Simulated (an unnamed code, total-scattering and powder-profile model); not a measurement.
## The PDF of SrMn4

Space group I4/mmm (no. 139), a = 3.9294 Å, c = 9.9893 Å.

```csv
site,atom,x,y,z
2a,Sr,0,0,0
4d,Mn,1/2,0,1/4
4e,Mn,1/2,1/2,0.1417
```

The structure is made up (other elements in a known structure type) and was relaxed with DFT (PBEsol) in that symmetry; it need not be stable.

G(r) = 4πr[ρ(r) − ρ₀] is calculated in real space: each pair gives a Gaussian of variance (Ui + Uj)(1 − δ₂/r² + Qbroad²r²) and weight bi bj/⟨b⟩², damped by exp(−(Qdamp r)²/2) and cut at Qmax. Settings: X-ray weights (bi = Z), Uiso Sr 0.0081, Mn 0.0117 Å², Qmax 22 Å⁻¹, Qdamp 0.02 Å⁻¹, Qbroad 0 Å⁻¹, δ₂ 0 Å², r up to 12.0 Å.

Q: Where are the maxima of G(r), and which pairs make the first ones?

| maximum (Å) | G (Å⁻²) | heaviest pairs near it |
| --- | --- | --- |
| 2.24 | 1.2 | Mn–Mn 2.243 Å, 4 per Mn on average |
| 3.14 | 4.6 | Sr–Mn 3.118 to 3.178 Å, 16 per Sr on average |
| 3.92 | -0.2 | Mn–Mn 3.929 Å, 4 per Mn on average; Sr–Sr 3.929 Å, 4 per Sr on average |

Weights bi bj/⟨b⟩² an atom pair: Sr–Sr 1.90, Sr–Mn 1.25, Mn–Mn 0.82.

Further pairs under 3.3 Å, not among the heaviest above: Mn–Mn 2.778 Å, 2 per Mn; Mn–Mn 2.831 Å, 0.5 per Mn.

Maxima of clear prominence from the shortest distance on, r in Å (G in Å⁻²): 2.24 (1.2), 3.14 (4.6), 3.92 (-0.2), 4.48 (0.5), 5.06 (1.3), 5.73 (2.1), 6.38 (4.5), 7.52 (1.7), 7.99 (3.0), 8.54 (2.7), 10.11 (5.3), 10.70 (0.6), 11.32 (1.2).

```json
{"r (Å)": "0.90", "G (Å⁻²)": "-0.73"}
{"r (Å)": "1.10", "G (Å⁻²)": "-0.90"}
{"r (Å)": "1.20", "G (Å⁻²)": "-0.98"}
{"r (Å)": "1.40", "G (Å⁻²)": "-1.14"}
{"r (Å)": "1.50", "G (Å⁻²)": "-1.22"}
{"r (Å)": "1.70", "G (Å⁻²)": "-1.38"}
{"r (Å)": "1.80", "G (Å⁻²)": "-1.42"}
{"r (Å)": "2.00", "G (Å⁻²)": "-0.77"}
{"r (Å)": "2.20", "G (Å⁻²)": "1.14"}
{"r (Å)": "2.30", "G (Å⁻²)": "0.98"}
{"r (Å)": "2.50", "G (Å⁻²)": "-1.03"}
{"r (Å)": "2.60", "G (Å⁻²)": "-1.20"}
{"r (Å)": "2.80", "G (Å⁻²)": "-0.38"}
{"r (Å)": "3.00", "G (Å⁻²)": "2.32"}
{"r (Å)": "3.10", "G (Å⁻²)": "4.34"}
{"r (Å)": "3.30", "G (Å⁻²)": "1.79"}
{"r (Å)": "3.40", "G (Å⁻²)": "-0.21"}
{"r (Å)": "3.60", "G (Å⁻²)": "-1.03"}
{"r (Å)": "3.70", "G (Å⁻²)": "-1.17"}
{"r (Å)": "3.90", "G (Å⁻²)": "-0.18"}
{"r (Å)": "4.10", "G (Å⁻²)": "-1.53"}
{"r (Å)": "4.20", "G (Å⁻²)": "-1.83"}
{"r (Å)": "4.40", "G (Å⁻²)": "0.17"}
{"r (Å)": "4.50", "G (Å⁻²)": "0.51"}
{"r (Å)": "4.70", "G (Å⁻²)": "-1.39"}
{"r (Å)": "4.80", "G (Å⁻²)": "-1.56"}
{"r (Å)": "5.00", "G (Å⁻²)": "1.03"}
{"r (Å)": "5.20", "G (Å⁻²)": "0.20"}
{"r (Å)": "5.30", "G (Å⁻²)": "-0.72"}
{"r (Å)": "5.50", "G (Å⁻²)": "-0.23"}
{"r (Å)": "5.60", "G (Å⁻²)": "1.05"}
{"r (Å)": "5.80", "G (Å⁻²)": "1.71"}
{"r (Å)": "6.00", "G (Å⁻²)": "-0.56"}
{"r (Å)": "6.10", "G (Å⁻²)": "-0.67"}
{"r (Å)": "6.30", "G (Å⁻²)": "3.58"}
{"r (Å)": "6.40", "G (Å⁻²)": "4.48"}
{"r (Å)": "6.60", "G (Å⁻²)": "-0.06"}
{"r (Å)": "6.70", "G (Å⁻²)": "-2.52"}
{"r (Å)": "6.90", "G (Å⁻²)": "-4.30"}
{"r (Å)": "7.10", "G (Å⁻²)": "-2.77"}
{"r (Å)": "7.20", "G (Å⁻²)": "-2.34"}
{"r (Å)": "7.40", "G (Å⁻²)": "0.35"}
{"r (Å)": "7.50", "G (Å⁻²)": "1.71"}
{"r (Å)": "7.70", "G (Å⁻²)": "-0.12"}
{"r (Å)": "7.90", "G (Å⁻²)": "2.27"}
{"r (Å)": "8.00", "G (Å⁻²)": "3.02"}
{"r (Å)": "8.20", "G (Å⁻²)": "0.26"}
{"r (Å)": "8.30", "G (Å⁻²)": "0.19"}
{"r (Å)": "8.50", "G (Å⁻²)": "2.57"}
{"r (Å)": "8.60", "G (Å⁻²)": "2.42"}
{"r (Å)": "8.80", "G (Å⁻²)": "-0.12"}
{"r (Å)": "9.00", "G (Å⁻²)": "-2.04"}
{"r (Å)": "9.10", "G (Å⁻²)": "-2.40"}
{"r (Å)": "9.30", "G (Å⁻²)": "-2.52"}
{"r (Å)": "9.40", "G (Å⁻²)": "-2.04"}
{"r (Å)": "9.60", "G (Å⁻²)": "-2.23"}
{"r (Å)": "9.70", "G (Å⁻²)": "-2.16"}
{"r (Å)": "9.90", "G (Å⁻²)": "0.84"}
{"r (Å)": "10.10", "G (Å⁻²)": "5.30"}
{"r (Å)": "10.20", "G (Å⁻²)": "4.01"}
{"r (Å)": "10.40", "G (Å⁻²)": "-1.29"}
{"r (Å)": "10.50", "G (Å⁻²)": "-1.07"}
{"r (Å)": "10.70", "G (Å⁻²)": "0.64"}
{"r (Å)": "10.90", "G (Å⁻²)": "-0.46"}
{"r (Å)": "11.00", "G (Å⁻²)": "-0.62"}
{"r (Å)": "11.20", "G (Å⁻²)": "0.91"}
{"r (Å)": "11.30", "G (Å⁻²)": "1.18"}
{"r (Å)": "11.50", "G (Å⁻²)": "0.82"}
{"r (Å)": "11.60", "G (Å⁻²)": "-0.08"}
{"r (Å)": "11.80", "G (Å⁻²)": "-2.14"}
```

The run (unnamed code, cell relaxation, PBEsol, spin-polarised, SrMn4, 5 atoms, k-mesh 9×9×9, cutoff 420 eV) took 2.2 min on 4 threads of Arm Neoverse V2, shared host.

[Logs are printed without paths, hosts, clocks, repeated set-up lines and the standing remarks that a program may print on its own settings, such as how far it seeks lower states.]

[A formula made up here can match a known compound.]
